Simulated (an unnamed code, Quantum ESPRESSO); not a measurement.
**CaHf3 (Pm-3m): zone-centre phonons**

Which modes does CaHf3 (Pm-3m) have at the zone centre?

Main program and level: Quantum ESPRESSO 7.5; DFT PBEsol, scalar-relativistic, plane waves, PseudoDojo norm-conserving pseudopotentials.

The structure was built from a prototype and need not be the compound's stable phase.

## (1) The structure

Symmetry: Pm-3m, No. 221, cubic system. Conventional cell: a = 4.711 Å, b = 4.711 Å, c = 4.711 Å, α = 90.00°, β = 90.00°, γ = 90.00°. Ca has 12 Hf at 3.33 Å nearest. Nearest to Hf lie 4 Ca at 3.33 Å and 8 Hf at 3.33 Å. Farther neighbours are not listed.

Structure file:

```cif
data_structure
_symmetry_space_group_name_H-M 'P 1'
_symmetry_Int_Tables_number 1
_cell_length_a 4.7109
_cell_length_b 4.7109
_cell_length_c 4.7109
_cell_angle_alpha 90.000
_cell_angle_beta 90.000
_cell_angle_gamma 90.000
_cell_volume 104.54
loop_
_atom_site_label
_atom_site_type_symbol
_atom_site_fract_x
_atom_site_fract_y
_atom_site_fract_z
_atom_site_occupancy
Ca1 Ca 0.00000 0.00000 0.00000 1
Hf2 Hf 0.00000 0.50000 0.50000 1
Hf3 Hf 0.50000 0.00000 0.50000 1
Hf4 Hf 0.50000 0.50000 0.00000 1
```

## (2) A probe with smearing

Before anything dear is run, a loose run with smearing shows whether this is a metal and how far the cell is from rest.

The input, probe.in:

```
 &control
    calculation='scf',
    prefix='x',
    outdir='./tmp',
    pseudo_dir='./pseudo',
    tprnfor=.true.,
    tstress=.true.,
    verbosity='high',
 /
 &system
    ibrav=1,
    celldm(1)=8.9022251,
    nat=4,
    ntyp=2,
    ecutwfc=56.0,
    occupations='smearing',
    smearing='gaussian',
    degauss=0.01,
 /
 &electrons
    conv_thr=1.0d-07,
    mixing_beta=0.7,
    electron_maxstep=100,
 /
ATOMIC_SPECIES
 Ca     40.0780  Ca.upf
 Hf    178.4900  Hf.upf
ATOMIC_POSITIONS crystal
 Ca     0.000000000   0.000000000   0.000000000
 Hf     0.000000000   0.500000000   0.500000000
 Hf     0.500000000   0.000000000   0.500000000
 Hf     0.500000000   0.500000000   0.000000000
K_POINTS automatic
 4 4 4 0 0 0
```

Command:

```bash
> OMP_NUM_THREADS=1 mpirun -n 4 pw.x -nk 4 -in probe.in > probe.out
```

Output:

```text
[banners, grids, parts of the stress and lines that vanish by symmetry left out]
Program PWSCF v.7.5
     bravais-lattice index     =            1
     lattice parameter (alat)  =       8.9022  a.u.
[...]
kinetic-energy cutoff     =      56.0000  Ry
     charge density cutoff     =     224.0000  Ry
     scf convergence threshold =      1.0E-07
[...]
Exchange-correlation= PBESOL
                           (   1   4  10   8   0   0   0)
[...]
48 Sym. Ops., with inversion, found
[...]
(     0          1          0      )
                  (     0          0          1      )
[...]
(  0.0000000  1.0000000  0.0000000 )
                  (  0.0000000  0.0000000  1.0000000 )
[...]
(     0         -1          0      )
                  (     0          0          1      )
[...]
(     1          0          0      )
[...]
( -1.0000000  0.0000000  0.0000000 )
                  (  0.0000000  1.0000000  0.0000000 )
[...]
number of k points=    10  Gaussian smearing, width (Ry)=  0.0100
[...]
End of self-consistent calculation
[...]
the Fermi energy is    11.0914 ev
!    total energy              =    -415.43816557 Ry
[...]
convergence has been achieved in   9 iterations
[...]
atom    1 type  1   force =     0.00000000    0.00000000    0.00000000
     atom    2 type  2   force =     0.00000000    0.00000000    0.00000000
     atom    3 type  2   force =     0.00000000    0.00000000    0.00000000
     atom    4 type  2   force =     0.00000000    0.00000000    0.00000000
[...]
Total force =     0.000000     Total SCF correction =     0.000000
[...]
total   stress  (Ry/bohr**3)                   (kbar)     P=      -72.39
[...]
XML data file, charge density, pseudopotentials, collected wavefunctions

   JOB DONE.
```

Wall time 9.1 s (4 MPI ranks of Arm Neoverse V2, shared host).

This step gave:

* volume per atom: 26.14 Å³
* pressure: -7.239 GPa
* gap on the k-mesh: 0 eV

No gap opens on this mesh, so smearing is kept; the start stands at -7.2 GPa.

## (3) Relaxation

The harmonic expansion starts where the forces on the atoms vanish, and stress shifts the frequencies, so cell and atoms are relaxed with tight thresholds.

The input, relax.in:

```
 &control
    calculation='vc-relax',
    prefix='x',
    outdir='./tmp',
    pseudo_dir='./pseudo',
    tprnfor=.true.,
    tstress=.true.,
    forc_conv_thr=2.0d-05,
    etot_conv_thr=1.0d-07,
    nstep=40,
 /
 &system
    ibrav=1,
    celldm(1)=8.9022251,
    nat=4,
    ntyp=2,
    ecutwfc=56.0,
    occupations='smearing',
    smearing='mv',
    degauss=0.02,
 /
 &electrons
    conv_thr=1.0d-11,
    mixing_beta=0.7,
    electron_maxstep=100,
 /
 &ions
 /
 &cell
    press_conv_thr=0.2,
 /
ATOMIC_SPECIES
 Ca     40.0780  Ca.upf
 Hf    178.4900  Hf.upf
ATOMIC_POSITIONS crystal
 Ca     0.000000000   0.000000000   0.000000000
 Hf     0.000000000   0.500000000   0.500000000
 Hf     0.500000000   0.000000000   0.500000000
 Hf     0.500000000   0.500000000   0.000000000
K_POINTS automatic
 8 8 8 0 0 0
```

Command:

```bash
> OMP_NUM_THREADS=1 mpirun -n 4 pw.x -nk 4 -in relax.in > relax.out
```

Output:

```text
[banners, grids, parts of the stress and lines that vanish by symmetry left out]
[banner, memory and clock lines left out]
Program PWSCF v.7.5

[...]
kinetic-energy cutoff     =      56.0000  Ry
     charge density cutoff     =     224.0000  Ry
     scf convergence threshold =      1.0E-11
[...]
energy convergence thresh.=      1.0E-07
     force convergence thresh. =      2.0E-05
     press convergence thresh. =      2.0E-01
     Exchange-correlation= PBESOL
                           (   1   4  10   8   0   0   0)
[...]
48 Sym. Ops., with inversion, found
[...]
number of k points=    35  Marzari-Vanderbilt smearing, width (Ry)=  0.0200
[...]
End of self-consistent calculation
[...]
the Fermi energy is    11.0738 ev
!    total energy              =    -415.43480923 Ry
[...]
convergence has been achieved in  11 iterations
[...]
atom    1 type  1   force =     0.00000000    0.00000000    0.00000000
     atom    2 type  2   force =     0.00000000    0.00000000    0.00000000
     atom    3 type  2   force =     0.00000000    0.00000000    0.00000000
     atom    4 type  2   force =     0.00000000    0.00000000    0.00000000
     Total force =     0.000000     Total SCF correction =     0.000000
[...]
total   stress  (Ry/bohr**3)                   (kbar)     P=      -73.88
[...]
number of bfgs steps    =   0
[...]
CELL_PARAMETERS (alat=  8.90222510)
[...]
ATOMIC_POSITIONS (crystal)
Ca               0.0000000000        0.0000000000        0.0000000000
Hf               0.0000000000        0.5000000000        0.5000000000
Hf               0.5000000000        0.0000000000        0.5000000000
Hf               0.5000000000        0.5000000000        0.0000000000
[...]
New effective cutoffs (rho, wfc):  229.39   57.43
[...]
End of self-consistent calculation
[...]
the Fermi energy is    11.5970 ev
!    total energy              =    -415.44611242 Ry
[...]
convergence has been achieved in   8 iterations
[...]
atom    1 type  1   force =     0.00000000    0.00000000    0.00000000
     atom    2 type  2   force =     0.00000000    0.00000000    0.00000000
     atom    3 type  2   force =     0.00000000    0.00000000    0.00000000
     atom    4 type  2   force =     0.00000000    0.00000000    0.00000000
     Total force =     0.000000     Total SCF correction =     0.000000
[...]
total   stress  (Ry/bohr**3)                   (kbar)     P=      -52.21
[...]
number of bfgs steps    =   1
[...]
CELL_PARAMETERS (alat=  8.90222510)
[...]
ATOMIC_POSITIONS (crystal)
[...]
New effective cutoffs (rho, wfc):  238.40   59.68
[...]
End of self-consistent calculation
[...]
the Fermi energy is    12.4304 ev
!    total energy              =    -415.45479818 Ry
[...]
convergence has been achieved in  10 iterations
[...]
atom    1 type  1   force =     0.00000000    0.00000000    0.00000000
     atom    2 type  2   force =     0.00000000    0.00000000    0.00000000
     atom    3 type  2   force =     0.00000000    0.00000000    0.00000000
     atom    4 type  2   force =     0.00000000    0.00000000    0.00000000
     Total force =     0.000000     Total SCF correction =     0.000000
[...]
total   stress  (Ry/bohr**3)                   (kbar)     P=      -13.15
[...]
the Fermi energy is    12.7096 ev
!    total energy              =    -415.45528811 Ry
[...]
convergence has been achieved in   9 iterations
[...]
atom    1 type  1   force =     0.00000000    0.00000000    0.00000000
     atom    2 type  2   force =     0.00000000    0.00000000    0.00000000
[...]
Total force =     0.000000     Total SCF correction =     0.000000
[...]
total   stress  (Ry/bohr**3)                   (kbar)     P=        1.21
[...]
number of bfgs steps    =   3
[...]
CELL_PARAMETERS (alat=  8.90222510)
[...]
ATOMIC_POSITIONS (crystal)
[...]
New effective cutoffs (rho, wfc):  241.14   60.37
[...]
End of self-consistent calculation
[...]
the Fermi energy is    12.6861 ev
!    total energy              =    -415.45529208 Ry
[...]
convergence has been achieved in   8 iterations
[...]
Total force =     0.000000     Total SCF correction =     0.000000
[...]
total   stress  (Ry/bohr**3)                   (kbar)     P=       -0.02
[...]
number of bfgs steps    =   4
[...]
small trust_radius: resetting bfgs history
[...]
CELL_PARAMETERS (alat=  8.90222510)
[...]
ATOMIC_POSITIONS (crystal)
[...]
New effective cutoffs (rho, wfc):  241.15   60.37
[...]
End of self-consistent calculation
[...]
the Fermi energy is    12.6863 ev
!    total energy              =    -415.45529208 Ry
[...]
convergence has been achieved in   4 iterations
[...]
atom    1 type  1   force =     0.00000000    0.00000000    0.00000000
     atom    2 type  2   force =     0.00000000    0.00000000    0.00000000
     atom    3 type  2   force =     0.00000000    0.00000000    0.00000000
     atom    4 type  2   force =     0.00000000    0.00000000    0.00000000
     Total force =     0.000000     Total SCF correction =     0.000000
[...]
total   stress  (Ry/bohr**3)                   (kbar)     P=       -0.01
[...]
bfgs converged in   6 scf cycles and   5 bfgs steps
[...]
End of BFGS Geometry Optimization
     Final enthalpy           =    -415.4552920843 Ry
     File ./tmp/x.bfgs deleted, as requested
[...]
CELL_PARAMETERS (alat=  8.90222510)
[...]
ATOMIC_POSITIONS (crystal)
[...]
Hf               0.5000000000        0.0000000000        0.5000000000
Hf               0.5000000000        0.5000000000        0.0000000000
[...]
Final scf calculation at the relaxed structure.
[...]
kinetic-energy cutoff     =      56.0000  Ry
     charge density cutoff     =     224.0000  Ry
     scf convergence threshold =      1.0E-13
[...]
press convergence thresh. =      2.0E-01
     Exchange-correlation= PBESOL
                           (   1   4  10   8   0   0   0)
[...]
48 Sym. Ops., with inversion, found
[...]
number of k points=    35  Marzari-Vanderbilt smearing, width (Ry)=  0.0200
[...]
c_bands:  2 eigenvalues not converged
     c_bands:  3 eigenvalues not converged
     c_bands:  2 eigenvalues not converged
     c_bands:  2 eigenvalues not converged
     c_bands:  1 eigenvalues not converged
     c_bands:  4 eigenvalues not converged
     c_bands:  3 eigenvalues not converged
     c_bands:  1 eigenvalues not converged
[...]
End of self-consistent calculation
[...]
the Fermi energy is    12.6863 ev
!    total energy              =    -415.45470920 Ry
[...]
convergence has been achieved in  12 iterations
[...]
atom    1 type  1   force =     0.00000000    0.00000000    0.00000000
     atom    2 type  2   force =     0.00000000    0.00000000    0.00000000
     atom    3 type  2   force =     0.00000000    0.00000000    0.00000000
     atom    4 type  2   force =     0.00000000    0.00000000    0.00000000
     Total force =     0.000000     Total SCF correction =     0.000000
[...]
total   stress  (Ry/bohr**3)                   (kbar)     P=       -1.30
[...]
XML data file, charge density, pseudopotentials, collected wavefunctions
```

The job ended after 2.4 min (4 MPI ranks; 9.6 min of CPU time).

The steps of the relaxation:

```csv
step,energy less that of the first step (eV),largest force (eV/Å),pressure (GPa),volume (Å³)
1,0.0000,0.0000,-7.39,104.54
2,-0.1538,0.0000,-5.22,100.66
3,-0.2720,0.0000,-1.31,95.01
4,-0.2786,0.0000,0.12,93.24
5,-0.2787,0.0000,0.00,93.39
6,-0.2787,0.0000,0.00,93.39
7,-0.2708,0.0000,-0.13,93.39
```

```csv
"conventional cell, symmetrised",before,after,change
a (Å),4.711,4.537,-3.7 %
b (Å),4.711,4.537,-3.7 %
c (Å),4.711,4.537,-3.7 %
volume (Å³/atom),26.14,23.35,-10.7 %
```

Final coordinates:

```
CELL_PARAMETERS angstrom
4.53696 0.00000 0.00000
0.00000 4.53696 0.00000
0.00000 0.00000 4.53696
ATOMIC_POSITIONS crystal
Ca 0.00000 0.00000 0.00000
Hf 0.00000 0.50000 0.50000
Hf 0.50000 0.00000 0.50000
Hf 0.50000 0.50000 0.00000
```

The last row of the table of steps is pw.x's closing run on a basis chosen anew for the final cell, so its energy can jump.

Numbers from this step:

```
volume per atom : 23.35 Å³
pressure        : -0.13 GPa
```

The volume changes by -10.7 % from the cell with which this run began.

## (4) Relaxing the cell and atoms

A variable-cell run keeps the plane waves of its start, so its end shows a stress on a fresh basis; a second run from that cell removes it.

relax.in: that of step 3 with these lines changed.

```diff
@@ -13,3 +13,3 @@
     ibrav=1,
-    celldm(1)=8.9022251,
+    celldm(1)=8.57360919,
     nat=4,
```

Output:

```text
[banners, grids, parts of the stress and lines that vanish by symmetry left out]
[banner, memory and clock lines left out]
Program PWSCF v.7.5

[...]
kinetic-energy cutoff     =      56.0000  Ry
     charge density cutoff     =     224.0000  Ry
     scf convergence threshold =      1.0E-11
[...]
energy convergence thresh.=      1.0E-07
     force convergence thresh. =      2.0E-05
     press convergence thresh. =      2.0E-01
     Exchange-correlation= PBESOL
                           (   1   4  10   8   0   0   0)
[...]
48 Sym. Ops., with inversion, found
[...]
number of k points=    35  Marzari-Vanderbilt smearing, width (Ry)=  0.0200
[...]
End of self-consistent calculation
[...]
the Fermi energy is    12.6863 ev
!    total energy              =    -415.45470920 Ry
[...]
convergence has been achieved in  11 iterations
[...]
atom    1 type  1   force =     0.00000000    0.00000000    0.00000000
     atom    2 type  2   force =     0.00000000    0.00000000    0.00000000
     atom    3 type  2   force =     0.00000000    0.00000000    0.00000000
     atom    4 type  2   force =     0.00000000    0.00000000    0.00000000
     Total force =     0.000000     Total SCF correction =     0.000000
[...]
total   stress  (Ry/bohr**3)                   (kbar)     P=       -1.30
[...]
number of bfgs steps    =   0
[...]
CELL_PARAMETERS (alat=  8.57360919)
[...]
ATOMIC_POSITIONS (crystal)
Ca               0.0000000000        0.0000000000        0.0000000000
Hf               0.0000000000        0.5000000000        0.5000000000
Hf               0.5000000000        0.0000000000        0.5000000000
Hf               0.5000000000        0.5000000000        0.0000000000
[...]
New effective cutoffs (rho, wfc):  224.06   56.02
[...]
End of self-consistent calculation
[...]
the Fermi energy is    12.6963 ev
!    total energy              =    -415.45471212 Ry
[...]
convergence has been achieved in   5 iterations
[...]
atom    1 type  1   force =     0.00000000    0.00000000    0.00000000
     atom    2 type  2   force =     0.00000000    0.00000000    0.00000000
     atom    3 type  2   force =     0.00000000    0.00000000    0.00000000
     atom    4 type  2   force =     0.00000000    0.00000000    0.00000000
     Total force =     0.000000     Total SCF correction =     0.000000
[...]
total   stress  (Ry/bohr**3)                   (kbar)     P=       -0.77
[...]
number of bfgs steps    =   1
[...]
CELL_PARAMETERS (alat=  8.57360919)
[...]
ATOMIC_POSITIONS (crystal)
[...]
New effective cutoffs (rho, wfc):  224.20   56.06
[...]
End of self-consistent calculation
[...]
the Fermi energy is    12.7107 ev
!    total energy              =    -415.45471369 Ry
[...]
convergence has been achieved in   8 iterations
[...]
atom    1 type  1   force =     0.00000000    0.00000000    0.00000000
     atom    2 type  2   force =     0.00000000    0.00000000    0.00000000
     atom    3 type  2   force =     0.00000000    0.00000000    0.00000000
     atom    4 type  2   force =     0.00000000    0.00000000    0.00000000
     Total force =     0.000000     Total SCF correction =     0.000000
[...]
total   stress  (Ry/bohr**3)                   (kbar)     P=       -0.00
[...]
number of bfgs steps    =   2
[...]
small trust_radius: resetting bfgs history
[...]
CELL_PARAMETERS (alat=  8.57360919)
[...]
ATOMIC_POSITIONS (crystal)
[...]
New effective cutoffs (rho, wfc):  224.20   56.06
[...]
End of self-consistent calculation
[...]
the Fermi energy is    12.7107 ev
!    total energy              =    -415.45471369 Ry
[...]
convergence has been achieved in   1 iterations
[...]
atom    1 type  1   force =     0.00000000    0.00000000    0.00000000
     atom    2 type  2   force =     0.00000000    0.00000000    0.00000000
     atom    3 type  2   force =     0.00000000    0.00000000    0.00000000
     atom    4 type  2   force =     0.00000000    0.00000000    0.00000000
     Total force =     0.000000     Total SCF correction =     0.000000
[...]
total   stress  (Ry/bohr**3)                   (kbar)     P=       -0.00
[...]
bfgs converged in   4 scf cycles and   3 bfgs steps
[...]
End of BFGS Geometry Optimization
     Final enthalpy           =    -415.4547136943 Ry
     File ./tmp/x.bfgs deleted, as requested
[...]
CELL_PARAMETERS (alat=  8.57360919)
[...]
ATOMIC_POSITIONS (crystal)
[...]
Hf               0.5000000000        0.0000000000        0.5000000000
Hf               0.5000000000        0.5000000000        0.0000000000
[...]
Final scf calculation at the relaxed structure.
[...]
kinetic-energy cutoff     =      56.0000  Ry
     charge density cutoff     =     224.0000  Ry
     scf convergence threshold =      1.0E-13
[...]
press convergence thresh. =      2.0E-01
     Exchange-correlation= PBESOL
                           (   1   4  10   8   0   0   0)
[...]
48 Sym. Ops., with inversion, found
[...]
number of k points=    35  Marzari-Vanderbilt smearing, width (Ry)=  0.0200
[...]
c_bands:  2 eigenvalues not converged
     c_bands:  2 eigenvalues not converged
     c_bands:  2 eigenvalues not converged
     c_bands:  1 eigenvalues not converged
     c_bands:  5 eigenvalues not converged
     c_bands:  4 eigenvalues not converged
     c_bands:  1 eigenvalues not converged
     c_bands:  2 eigenvalues not converged
[...]
End of self-consistent calculation
[...]
the Fermi energy is    12.7107 ev
!    total energy              =    -415.45470385 Ry
[...]
convergence has been achieved in  12 iterations
[...]
atom    1 type  1   force =     0.00000000    0.00000000    0.00000000
     atom    2 type  2   force =     0.00000000    0.00000000    0.00000000
     atom    3 type  2   force =     0.00000000    0.00000000    0.00000000
     atom    4 type  2   force =     0.00000000    0.00000000    0.00000000
     Total force =     0.000000     Total SCF correction =     0.000000
[...]
total   stress  (Ry/bohr**3)                   (kbar)     P=       -0.02
[...]
XML data file, charge density, pseudopotentials, collected wavefunctions
```

The job ended after 89 s (4 MPI ranks; 5.9 min of CPU time).

Little changed from the start: no atom moved by 0.005 Å and no cell edge by 0.1 %.

The last row of the table of steps is pw.x's closing run on a basis chosen anew for the final cell, so its energy can jump.

Numbers from this step:

| Item | Value |
| --- | --- |
| volume per atom | 23.31 Å³ |
| pressure | -0.002 GPa |

## (5) Self-consistent run for the response

The response is built on this ground state, so it is converged far tighter than an energy would need. Smearing stays on, as the first look found no gap above 0.3 eV.

The input, scf.in:

```
 &control
    calculation='scf',
    prefix='x',
    outdir='./tmp',
    pseudo_dir='./pseudo',
    tprnfor=.true.,
    tstress=.true.,
 /
 &system
    ibrav=1,
    celldm(1)=8.56898495,
    nat=4,
    ntyp=2,
    ecutwfc=56.0,
    occupations='smearing',
    smearing='mv',
    degauss=0.02,
 /
 &electrons
    conv_thr=1.0d-12,
    mixing_beta=0.7,
    electron_maxstep=100,
 /
ATOMIC_SPECIES
 Ca     40.0780  Ca.upf
 Hf    178.4900  Hf.upf
ATOMIC_POSITIONS crystal
 Ca     0.000000000   0.000000000   0.000000000
 Hf     0.000000000   0.500000000   0.500000000
 Hf     0.500000000   0.000000000   0.500000000
 Hf     0.500000000   0.500000000   0.000000000
K_POINTS automatic
 8 8 8 0 0 0
```

Command:

```bash
> OMP_NUM_THREADS=1 mpirun -n 4 pw.x -nk 4 -in scf.in > scf.out
```

Output:

```text
[banners, grids, parts of the stress and lines that vanish by symmetry left out]
[banner, memory and clock lines left out]
Program PWSCF v.7.5

[...]
kinetic-energy cutoff     =      56.0000  Ry
     charge density cutoff     =     224.0000  Ry
     scf convergence threshold =      1.0E-12
[...]
Exchange-correlation= PBESOL
                           (   1   4  10   8   0   0   0)
[...]
48 Sym. Ops., with inversion, found
[...]
number of k points=    35  Marzari-Vanderbilt smearing, width (Ry)=  0.0200
[...]
End of self-consistent calculation
[...]
the Fermi energy is    12.7107 ev
!    total energy              =    -415.45470385 Ry
[...]
convergence has been achieved in  11 iterations
[...]
atom    1 type  1   force =     0.00000000    0.00000000    0.00000000
     atom    2 type  2   force =     0.00000000    0.00000000    0.00000000
     atom    3 type  2   force =     0.00000000    0.00000000    0.00000000
     atom    4 type  2   force =     0.00000000    0.00000000    0.00000000
     Total force =     0.000000     Total SCF correction =     0.000000
[...]
total   stress  (Ry/bohr**3)                   (kbar)     P=       -0.02
[...]
XML data file, charge density, pseudopotentials, collected wavefunctions
```

Elapsed: 27 s, on 4 MPI ranks.

The cell stands at -0.002 GPa, close enough for phonons.

(Continued in part 2 of 3.)

[Host names and launcher messages were left out of these logs when they were recorded.]

[Logs are printed without paths, hosts, clocks, repeated set-up lines and the standing remarks that a program may print on its own settings, such as how far it seeks lower states.]

[Hosts, paths, dates, database ids (printed as entryN), source tags and the programs' standing remarks are cut or masked in the printed files.]
